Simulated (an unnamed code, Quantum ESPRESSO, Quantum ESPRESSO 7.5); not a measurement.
# Screening and band shifts of 1T-IrS2, 1 layer

Aim: how 1T-IrS2, 1 layer screens a field along its normal, and what the field does to its bands.

Program: Quantum ESPRESSO 7.5. Level of theory: plane-wave DFT, PBE, GBRV ultrasoft pseudopotentials (geometry and cross-check by the unnamed code with PAW datasets; geometry under PBE). Results are calculated unless marked as measured.

### Step 1. The starting structure

The cell holds 3 atoms: 2 S and 1 Ir. Cell: a = 3.352 Å, b = 3.352 Å, c = 19.628 Å, α = 90.0°, β = 90.0°, γ = 120.0°. It derives from IrS2. Vacuum lies along c.

This sheet is a model structure: its symmetry is held, and its stability is not tested here.

This run has no spin polarisation although its electron count is odd. A spin-polarised state was not tried and may lie lower.

### Step 2. Relaxation with the unnamed code

The geometry comes first, from a plane-wave PAW code, so that the later runs on this slab share one structure.

Input file input.yaml:

```yaml
crystal:
  lattice:
    - [3.351707, 0.0, 0.0]
    - [-1.6758535, 2.902663408, 0.0]
    - [0.0, 0.0, 19.6277552362]
  atoms:
    - { symbol: S, position: [0.6666666667, 0.3333333333, 0.43306022] }
    - { symbol: Ir, position: [0.0, 0.0, 0.5] }
    - { symbol: S, position: [0.3333333333, 0.6666666667, 0.56693978] }
kpoints:
  mp_grid: { grid: [12, 12, 1] }
hamiltonian:
  xc: pbe
scf:
  occupations: { method: fermi_dirac, width: 0.05 }
  convergence: { dr2_threshold: 1.0e-08 }
efield:
  axis: 3
  dipole_correction: true
  ramp_position: 0.97
  ramp_width: 0.04
relax:
  f_tol: 0.01
  cell: { fix: [c, alpha, beta] }
output:
  write_potential: true
  write_density: true
  volumetric_format: npy
```

The run is started by

```
$ dft run input.yaml --threads 4 --pin off --max-ram 8192MiB --backend cpu --events-out ev --progress --plain --runs-dir out
```

Numbers of over 12 decimals in the logs are rounded to 6 here.

What it wrote:

```text
Warning: relax.cell: scf.convergence.dr2_threshold = 1e-8 eV is looser than the 3e-10 eV advised for a relaxation that steers and ends on the stress (1e-10 eV for each atom of the cell: 3). What an SCF threshold leaves in a stress goes as its square root, and in the free energy as the threshold itself, and one threshold admits the most on a small cell: [figures from the program's tests cut] Set scf.convergence.dr2_threshold to 3e-10 eV or tighter. The threshold is an SCF's pass mark: one that does not reach it within its budget of iterations ends unconverged, or closes short of it on a stop that the run arms, and scf.convergence.dr2_threshold's page says what that costs each kind of run
Engine: dft, aarch64-unknown-linux-gnu
Pseudopotentials: kind: paw
Pseudopotential: S, paw, valence charge 6, recommended cutoff 420 eV (normal), S.paw
Pseudopotential: Ir, paw, valence charge 17, recommended cutoff 420 eV (normal), Ir.paw
Functional definition: PBE
  parameter kappa = 0.804
  parameter beta = 0.066725
  exchange = pbe_x(kappa = kappa, mu = beta*pi^2/3)
  correlation = pbe_c(beta = beta)
Crystal: 3 atoms, lattice volume = 190.956 Å³
Basis set: ecut = 420 eV, 3749 PW (Γ), exchange–correlation on 48×48×270 points (8 copies of the dense FFT grid, shifted against one another)
Bands: 19, of which v1, the nominal top of the filled ones, is band 15 counted from 1 (14 counted from 0)
Symmetry: 6 space group operations
k-points: 19 of 144 (time reversal used)
Non-local potential: S, projectors of the file, l = 0: 2, l = 1: 2, l = 2: 2
Non-local potential: Ir, projectors of the file, l = 0: 3, l = 1: 2, l = 2: 2, l = 3: 1
PAW form: soft (Blöchl's): semilocal exchange-correlation on the pseudo side does not see the compensation charge
PAW one-centre angular grid: S, 110 points (default); XC on 64 Gauss nodes
PAW one-centre angular grid: Ir, 590 points (default); XC on 64 Gauss nodes
Initial density: superposition of atomic densities (neutral atoms: chi_scale 0, normalization atom), corrected by the library's trained network
Initial wavefunctions: pseudopotential atomic-orbital guess
Functional: x = pbe(κ = 0.804, μ = 0.219515), c = pbe(β = 0.066725)
SCF iter   1: F=—  HF=-13739.862877 eV  |F-HF|=—  |Δ(HF+E_count)|=         —  Δρ=4.53e-3  dr2=1.32e-2  ethr=1.77e-3  p=0.000 e·Å  D=8.41e-5 V/Å  ΔV_dip=-0.00 eV  dr2_dipole=2.14e-8  V_vac-E_F(+/−)=5.53/5.53 eV  ⟨swp⟩=9.6  Hψ=2396  notcnv=0
efield: sawtooth ramp at fractional position 0.9700 (set: `efield.ramp_position`, or a place that a band, a saddle search or an elastic batch's reference lends), width 0.0400; the density the first Hamiltonian is built on has a dipole p = 0.000 e·Å; the dipole correction subtracts the counter field D = 8.41e-5 V/Å, which shifts the + side's vacuum level by -0.00 eV against the − side's; the planar-averaged density in the ramp window peaks in size at 8.8e-6 e/Å³
preconditioner: auto → LDOS  [metal: Δε(μ)=0.025 eV  Ē_g=9.442 eV  σ=0.050 eV  W_gap=0.12  n_scr=12 (ndim 8)  ℏωp=12.3 eV  f_vac=0.685  D(μ)=5.81/eV (n_scr^D=44)  β→1.0]
SCF iter   2: F=—  HF=-13739.861809 eV  |F-HF|=—  |Δ(HF+E_count)|=   1.07e-3  Δρ=2.07e-3  dr2=6.16e-3  ethr=4.56e-5  p=-0.000 e·Å  D=-2.20e-5 V/Å  ΔV_dip=0.00 eV  dr2_dipole=4.49e-8  V_vac-E_F(+/−)=5.64/5.64 eV  ⟨swp⟩=2.7  Hψ=895  notcnv=0
SCF iter   3: F=—  HF=-13739.860166 eV  |F-HF|=—  |Δ(HF+E_count)|=   1.64e-3  Δρ=4.28e-4  dr2=8.37e-4  ethr=2.13e-5  p=-0.000 e·Å  D=-3.90e-6 V/Å  ΔV_dip=0.00 eV  dr2_dipole=8.14e-9  V_vac-E_F(+/−)=5.63/5.63 eV  ⟨swp⟩=2.9  Hψ=690  notcnv=0
SCF iter   4: F=—  HF=-13739.860128 eV  |F-HF|=—  |Δ(HF+E_count)|=   3.74e-5  Δρ=2.78e-4  dr2=3.09e-4  ethr=2.89e-6  p=-0.000 e·Å  D=-4.42e-6 V/Å  ΔV_dip=0.00 eV  dr2_dipole=4.45e-9  V_vac-E_F(+/−)=5.62/5.62 eV  ⟨swp⟩=1.9  Hψ=443  notcnv=0
SCF iter   5: F=—  HF=-13739.860124 eV  |F-HF|=—  |Δ(HF+E_count)|=   4.95e-6  Δρ=8.40e-5  dr2=2.28e-5  ethr=1.06e-6  p=0.000 e·Å  D=2.43e-6 V/Å  ΔV_dip=-0.00 eV  dr2_dipole=3.32e-10  V_vac-E_F(+/−)=5.61/5.61 eV  ⟨swp⟩=2.1  Hψ=477  notcnv=0
SCF iter   6: F=—  HF=-13739.859993 eV  |F-HF|=—  |Δ(HF+E_count)|=   1.30e-4  Δρ=2.38e-5  dr2=1.65e-6  ethr=7.87e-8  p=0.000 e·Å  D=2.85e-6 V/Å  ΔV_dip=-0.00 eV  dr2_dipole=8.53e-11  V_vac-E_F(+/−)=5.60/5.60 eV  ⟨swp⟩=2.2  Hψ=505  notcnv=0
SCF iter   7: F=—  HF=-13739.859956 eV  |F-HF|=—  |Δ(HF+E_count)|=   3.74e-5  Δρ=5.10e-6  dr2=6.99e-8  ethr=5.69e-9  p=0.000 e·Å  D=2.55e-6 V/Å  ΔV_dip=-0.00 eV  dr2_dipole=2.93e-12  V_vac-E_F(+/−)=5.60/5.60 eV  ⟨swp⟩=2.2  Hψ=564  notcnv=0
SCF iter   8: F=—  HF=-13739.859956 eV  |F-HF|=—  |Δ(HF+E_count)|=   8.88e-8  Δρ=3.36e-6  dr2=3.01e-8  ethr=3.45e-11  p=0.000 e·Å  D=2.19e-6 V/Å  ΔV_dip=-0.00 eV  dr2_dipole=1.31e-11  V_vac-E_F(+/−)=5.60/5.60 eV  ⟨swp⟩=10.7  Hψ=2717  notcnv=0
SCF iter   9: F=-13739.859956 eV  HF=-13739.859956 eV  |F-HF|=6.89e-9  |Δ(HF+E_count)|=   5.87e-9  Δρ=6.85e-7  dr2=1.46e-9  ethr=3.45e-11  p=0.000 e·Å  D=2.30e-6 V/Å  ΔV_dip=-0.00 eV  dr2_dipole=4.13e-12  V_vac-E_F(+/−)=5.61/5.61 eV  ⟨swp⟩=8.0  Hψ=2634  notcnv=0
SCF 1 converged in 9 iterations: F = -13739.859956 eV  dr2 = 1.46e-9
  greatest PAW one-centre occupation: 1.000 electrons in one spin orbital (limit 2), on the Ir atom at site 1 (counted from 0), in its partial waves of l = 0
relax step   1: F+E_penalty+E_count = -13739.85995598 eV  Δ(F+E_penalty+E_count) = +0.000e0 eV  max|allowed force component| = 2.925e-1 eV/Å  Δτ_max = 0.0000 Å  P = +3.066 GPa  Ω = 190.956 Å³  fix = [c, alpha, beta]  reactions: c +0.644 GPa  (9 SCF iters, accepted)
Crystal: 3 atoms, lattice volume = 209.534 Å³
Basis set: ecut = 420 eV, 4091 PW (Γ), exchange–correlation on 48×48×270 points (8 copies of the dense FFT grid, shifted against one another)
Initial density: handed on by an earlier stage of this run
Initial wavefunctions: those handed on with the density
iter 1 solved again at ethr=6.11e-5 eV; its pass at ethr=3.10e-3 eV (dr2=1.77e-2 eV) is discarded
SCF iter   1: F=—  HF=-13740.123721 eV  |F-HF|=—  |Δ(HF+E_count)|=         —  Δρ=4.32e-3  dr2=1.78e-2  ethr=6.11e-5  p=0.000 e·Å  D=1.99e-6 V/Å  ΔV_dip=-0.00 eV  dr2_dipole=6.60e-12  V_vac-E_F(+/−)=5.66/5.66 eV  ⟨swp⟩=2.3  Hψ=2808  notcnv=0
[...]
SCF iter   2: F=—  HF=-13740.141564 eV  |F-HF|=—  |Δ(HF+E_count)|=   1.32e-4  Δρ=4.61e-4  dr2=4.72e-4  ethr=1.06e-5  p=-0.000 e·Å  D=-2.24e-5 V/Å  ΔV_dip=0.00 eV  dr2_dipole=3.21e-8  V_vac-E_F(+/−)=5.83/5.83 eV  ⟨swp⟩=2.5  Hψ=646  notcnv=0
SCF iter   3: F=—  HF=-13740.141517 eV  |F-HF|=—  |Δ(HF+E_count)|=   4.67e-5  Δρ=2.99e-4  dr2=2.35e-4  ethr=1.63e-6  p=-0.000 e·Å  D=-4.61e-6 V/Å  ΔV_dip=0.00 eV  dr2_dipole=2.23e-9  V_vac-E_F(+/−)=5.83/5.83 eV  ⟨swp⟩=2.2  Hψ=628  notcnv=0
SCF iter   4: F=—  HF=-13740.141466 eV  |F-HF|=—  |Δ(HF+E_count)|=   5.06e-5  Δρ=9.21e-5  dr2=2.11e-5  ethr=8.09e-7  p=-0.000 e·Å  D=-2.52e-7 V/Å  ΔV_dip=0.00 eV  dr2_dipole=4.87e-10  V_vac-E_F(+/−)=5.84/5.84 eV  ⟨swp⟩=2.2  Hψ=533  notcnv=0
SCF iter   5: F=—  HF=-13740.141459 eV  |F-HF|=—  |Δ(HF+E_count)|=   7.43e-6  Δρ=3.65e-5  dr2=3.25e-6  ethr=7.28e-8  p=0.000 e·Å  D=1.42e-6 V/Å  ΔV_dip=-0.00 eV  dr2_dipole=6.60e-11  V_vac-E_F(+/−)=5.84/5.84 eV  ⟨swp⟩=2.4  Hψ=568  notcnv=0
SCF iter   6: F=—  HF=-13740.141411 eV  |F-HF|=—  |Δ(HF+E_count)|=   4.81e-5  Δρ=6.68e-6  dr2=1.89e-7  ethr=1.12e-8  p=0.000 e·Å  D=2.42e-6 V/Å  ΔV_dip=-0.00 eV  dr2_dipole=1.22e-12  V_vac-E_F(+/−)=5.84/5.84 eV  ⟨swp⟩=2.2  Hψ=520  notcnv=0
SCF iter   7: F=-13740.141411 eV  HF=-13740.141411 eV  |F-HF|=1.67e-8  |Δ(HF+E_count)|=   3.80e-7  Δρ=8.22e-7  dr2=2.43e-9  ethr=3.45e-11  p=0.000 e·Å  D=2.13e-6 V/Å  ΔV_dip=-0.00 eV  dr2_dipole=2.12e-13  V_vac-E_F(+/−)=5.84/5.84 eV  ⟨swp⟩=8.2  Hψ=2787  notcnv=0
SCF 3 converged in 7 iterations: F = -13740.141411 eV  dr2 = 2.43e-9
relax step   3: F+E_penalty+E_count = -13740.14141127 eV  Δ(F+E_penalty+E_count) = -1.736e-2 eV  max|allowed force component| = 1.622e-2 eV/Å  Δτ_max = 0.0465 Å  P = +0.029 GPa  Ω = 215.631 Å³  energy of the carried Pulay correction = -1.184e-3 eV  fix = [c, alpha, beta]  reactions: c +0.027 GPa  (7 SCF iters, accepted)
[...]
relax step   4: F+E_penalty+E_count = -13740.14143296 eV  Δ(F+E_penalty+E_count) = -2.169e-5 eV  max|allowed force component| = 8.286e-4 eV/Å  Δτ_max = 0.0012 Å  P = +0.001 GPa  Ω = 215.647 Å³  energy of the carried Pulay correction = -1.185e-3 eV  fix = [c, alpha, beta]  reactions: c -0.000 GPa  (4 SCF iters, accepted)
Initial wavefunctions: pseudopotential atomic-orbital guess (no wavefunctions were taken with the density)
iter 1 solved again at ethr=8.37e-7 eV; its pass at ethr=3.10e-3 eV (dr2=2.43e-4 eV) is discarded
SCF iter   1: F=—  HF=-13740.140959 eV  |F-HF|=—  |Δ(HF+E_count)|=         —  Δρ=2.34e-4  dr2=3.92e-6  ethr=8.37e-7  p=0.000 e·Å  D=2.06e-6 V/Å  ΔV_dip=-0.00 eV  dr2_dipole=7.39e-13  V_vac-E_F(+/−)=5.84/5.84 eV  ⟨swp⟩=3.9  Hψ=3411  notcnv=0
efield: sawtooth ramp at fractional position 0.9700 (set: `efield.ramp_position`, or a place that a band, a saddle search or an elastic batch's reference lends), width 0.0400; the density the first Hamiltonian is built on has a dipole p = 0.000 e·Å; the dipole correction subtracts the counter field D = 2.06e-6 V/Å, which shifts the + side's vacuum level by -0.00 eV against the − side's; the planar-averaged density in the ramp window peaks in size at 1.8e-6 e/Å³
preconditioner: auto → LDOS  [metal: Δε(μ)=0.100 eV  Ē_g=9.102 eV  σ=0.050 eV  W_gap=0.46  n_scr=12 (ndim 8)  ℏωp=11.6 eV  f_vac=0.702  D(μ)=3.10/eV (n_scr^D=10)  β→1.0]
SCF iter   2: F=—  HF=-13740.143021 eV  |F-HF|=—  |Δ(HF+E_count)|=   2.06e-3  Δρ=6.08e-6  dr2=5.23e-8  ethr=1.35e-8  p=0.000 e·Å  D=1.73e-6 V/Å  ΔV_dip=-0.00 eV  dr2_dipole=8.54e-13  V_vac-E_F(+/−)=5.84/5.84 eV  ⟨swp⟩=2.9  Hψ=797  notcnv=0
SCF iter   3: F=-13740.143021 eV  HF=-13740.143021 eV  |F-HF|=2.40e-8  |Δ(HF+E_count)|=   1.04e-9  Δρ=1.93e-6  dr2=4.86e-9  ethr=3.45e-11  p=0.000 e·Å  D=1.92e-6 V/Å  ΔV_dip=-0.00 eV  dr2_dipole=1.95e-14  V_vac-E_F(+/−)=5.84/5.84 eV  ⟨swp⟩=14.9  Hψ=3032  notcnv=0
SCF 5 converged in 3 iterations: F = -13740.143021 eV  dr2 = 4.86e-9
relax step   5: F+E_penalty+E_count = -13740.14302090 eV  Δ(F+E_penalty+E_count) = -1.588e-3 eV  max|allowed force component| = 2.928e-4 eV/Å  Δτ_max = 0.0000 Å  P = +0.012 GPa  Ω = 215.647 Å³  fix = [c, alpha, beta]  reactions: c +0.001 GPa  stress off target by 1.73e-2 GPa on what of the cell is left free  SCF on the basis re-selected at this cell (its energy is not comparable with the rows above)  (3 SCF iters)
basis re-selected at this cell: Δ(F+E_penalty+E_count) = -1.588e-3 eV, ΔP = +0.011 GPa vs the last step (what re-selecting the basis moved, of the pressure what is left beyond the Pulay correction that the steps carried, after the strain that the cell walked since its last selection, with what the two solves' SCF thresholds leave and, on support functions, any second-order correction that the steps lacked; it is no m [...]
WARN: The input density's exchange-correlation potential varies sharply where the density is thin. Do not read a vacuum level from v_tot or v_xc, or from such a field of the output density. On a cell that repeats whose density bears no net charge and no dipole along the vacuum's axis use v_es (v_loc + v_h of the components); under efield.dipole_correction with no amplitude use v_es + v_field, which holds any external [...]
SCF converged after 3 iterations
Free energy (F): -13740.143021 eV
Harris-Foulkes:  -13740.143021 eV  (|F-HF|=2.40e-8)
Internal energy: -13740.116516 eV  (E = F + TS)
E sigma→0 (E₀):  -13740.129768 eV
Entropy (-TS):   -0.026505 eV (-8.835 meV/atom)
Fermi energy:    -1.704584 eV
Dipole field:    D = 0.000002 V/Å  (p = 0.000002 e·Å, saw-weighted, corrected)
Work function:   Φ+ = 5.8367 eV   Φ− = 5.8367 eV
Levels:          The Fermi level and band energies are counted from a zero that moves with the ramp; work functions are not
--- Per-component energies (eV) ---
  E_band       = -630.367268
  E_kinetic    = 835.377480
  E_local      = -17874.991189  (includes V_loc(G=0)·N_el)
  E_nonlocal   = 129.960928
  E_hartree    = 8497.185568
  E_xc         = -460.858578
  E_vxc        = -473.170434  (∫ρ·V_xc dr)
  E_paw        = -10424.036143  (= ΣΔE_a)
  E_vpaw       = -241.915156  (= ΣTr[D̂ρ^β])
  E_aug_tail   = 0.000066  (compensation charges beyond the density's cutoff)
  E_efield     = 0.000000  (sawtooth field / dipole correction)
  E_vefield    = -0.000010  (∫n·V_field dr)
  E_ewald      = 5557.245351
  E_smearing   = -0.026505  (= −TS)
  E_closure    = 0.000000  (closes the sum)
  Σ components = -13740.143021   (vs F -13740.143021, Δ=0.00e0)
--- Forces (eV/Å), atoms counted from 1 ---
  atom   1  S     -0.00000000     0.00000000    -0.00029206
  atom   2  Ir    -0.00000000     0.00000000    -0.00000064
  atom   3  S     -0.00000000    -0.00000000     0.00029278
  max |Σ_I F_I| component: 7.17e-8 eV/Å
--- Stress (GPa, compression-positive) ---
        0.017288       0.000000       0.000000
       -0.000000       0.017288      -0.000000
        0.000000      -0.000000       0.000517
  P = ⅓ Tr σ = 0.0117 GPa (0.117 kbar)
--- Band table (eV; the first three rows and the last of 19) ---
  k-point 0: bands = [... 11 lower, -2.7642, -2.3439, -2.3439, -1.9799, 1.9922, 1.9922, 3.3609, 3.6343]
  k-point 1: bands = [... 11 lower, -2.7858, -2.5960, -2.1960, -1.6208, 1.5180, 1.8532, 3.5379, 3.8001]
  k-point 2: bands = [... 11 lower, -3.1459, -2.2821, -1.9746, -1.4004, 0.7621, 1.5927, 3.9684, 4.1589]
  k-point 18: bands = [... 11 lower, -4.2252, -3.5657, -1.9160, -1.9160, 0.9118, 0.9118, 5.3912, 7.0703]
--- Relaxed structure (4 steps of the walk, 4 accepted, 1 SCFs on fresh bases) ---
  F+E_penalty+E_count = -13740.14302090 eV   max|allowed force component| = 2.928e-4 eV/Å   (the final SCF, on the basis selected at the relaxed cell)
  cell:  # Å, volume = 215.6466 Å³
    - [3.561810, 7.775361242414893e-18, 0]
    - [-1.780905, 3.084618, 0]
    - [0, 0, 19.6277552362]
  atoms:
    - { symbol: S, position: [0.666667, 0.333333, 0.439149] }
    - { symbol: Ir, position: [0, 0, 0.500000] }
    - { symbol: S, position: [0.333333, 0.666667, 0.560851] }
```

Run time: 8.2 s. Hardware: 4 threads of Arm Neoverse V1, shared host; peak memory 0.48 GiB.

The steps of the relaxation:

```csv
step,energy less that of the first step (eV),largest force component (eV/Å),pressure (GPa),volume (Å³)
1,0.0000,0.2925,3.07,190.96
2,-0.2641,0.1504,0.29,209.53
3,-0.2815,0.0162,0.03,215.63
4,-0.2815,0.0008,0.00,215.65
5*,-0.2831,0.0003,0.01,215.65
```

Relaxation steps marked * repeat the geometry before them on a plane-wave basis chosen anew for their cell, so energy and pressure can jump there.

Forces are held to the 6 operations that the run works with; a distortion that breaks them can't arise in this run.

```
cell as run  before  after  change
      a (Å)   3.352  3.562  +6.3 %
      b (Å)   3.352  3.562  +6.3 %
```

The atoms that moved most (Å, along periodic axes as changes of fractional coordinates times the final cell, across vacuum about the mean position):

```csv
atom,dx,dy,dz,length
S1,0.000,0.000,0.119,0.119
S3,0.000,0.000,-0.119,0.119
```

The relaxed structure:

```xyz
3
Lattice="3.5618 0.0000 0.0000 -1.7809 3.0846 0.0000 0.0000 0.0000 19.6278" Properties=species:S:1:pos:R:3
S     1.7809    1.0282    8.6195
Ir    0.0000    0.0000    9.8139
S     0.0000    2.0564   11.0083
```

This step gave:

```
free energy                     : -13740.1430 eV
energy at zero smearing         : -13740.1298 eV
smearing term TS                : 0.02651 eV
Fermi energy                    : -1.705 eV
symmetry operations             : 6
work function of the upper face : 5.837 eV
work function of the lower face : 5.837 eV
dipole along the normal         : 2.07e-6 e·Å
```

(Continued in part 2 of 6.)

[Logs are printed without paths, hosts, clocks, repeated set-up lines and the standing remarks that a program may print on its own settings, such as how far it seeks lower states.]

[Hosts, paths, dates, database ids (printed as entryN), source tags and the programs' standing remarks are cut or masked in the printed files.]

[Maps of the electrostatic potential energy from the unnamed code leave out the sawtooth potential of an applied field or a dipole correction, so their vacuum need not be flat; planar profiles and work functions include it.]
